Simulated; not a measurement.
Records of electronic-structure calculations.

```json
{"subject": "1T-PbI2 monolayer in a perpendicular field", "lattice_ang": [[4.5502, -0.0, -0.0], [-2.2751, 3.9406, 0.0], [0.0, 0.0, 21.8111]], "atoms": [["I", 0.6667, 0.3333, 0.4126], ["Pb", 1.0, 0.0, 0.5], ["I", 0.3333, 0.6667, 0.5874]], "method": "plane-wave DFT, PBE-D3(BJ), built-in PAW (and 1 further level or step)", "program": "unnamed code", "settings_of_one_run": "cutoff 420 eV, 12×12×1 k-mesh, smearing width 0.02585 eV, 1 layers, stack 1T-PbI2 monolayer", "cost": "4 runs, 3.4 min in all on 2 threads of Arm Neoverse V2, shared host (the runs of this entry)", "notes": "The program’s warnings: xc potential rough in thin density. Semilocal functionals give gaps that are too small, and excitons are not included. Spin-orbit coupling is left out, which matters for the bands of elements this heavy.", "results": {"gap_without_field": "2.59 eV", "ionisation_energy_upper_face": "6.33 eV", "electron_affinity_upper_face": "3.74 eV", "equivalent_conductor_thickness_atoms_held": "5.72 Å"}}
```

```json
{"subject": "Sc2CCl2 MXene monolayer in a perpendicular field", "lattice_ang": [[3.4129, 0.0, 0.0], [-1.7064, 2.9556, -0.0], [0.0, 0.0, 23.7925]], "atoms": [["Cl", 0.3333, 0.6667, 0.3783], ["Sc", 0.6667, 0.3333, 0.4485], ["C", 1.0, 1.0, 0.5], ["Sc", 0.3333, 0.6667, 0.5515], ["Cl", 0.6667, 0.3333, 0.6217]], "method": "plane-wave DFT, PBE-D3(BJ), built-in PAW (and 1 further level or step)", "program": "unnamed code", "settings_of_one_run": "cutoff 420 eV, 18×18×1 k-mesh, smearing width 0.02585 eV, 1 layers, stack Sc2CCl2 MXene monolayer", "cost": "4 runs, 2.2 min in all on 2 threads of Arm Neoverse V2, shared host (the runs of this entry)", "notes": "The program’s warnings: xc potential rough in thin density. Semilocal functionals give gaps that are too small, and excitons are not included. The MXene’s terminations sit over the metal atoms of its far layer; the site over carbon or nitrogen, which some compounds prefer, was not run.", "results": {"gap_without_field": "0.863 eV", "ionisation_energy_upper_face": "5.95 eV", "electron_affinity_upper_face": "5.09 eV", "equivalent_conductor_thickness_atoms_held": "6.86 Å"}}
```

[Logs are printed without paths, hosts, clocks, repeated set-up lines and the standing remarks that a program may print on its own settings, such as how far it seeks lower states.]

[Hosts, paths, dates, database ids (printed as entryN), source tags and the programs' standing remarks are cut or masked in the printed files.]

[Maps of the electrostatic potential energy from the program leave out the sawtooth potential of an applied field or a dipole correction, so their vacuum need not be flat; planar profiles and work functions include it.]
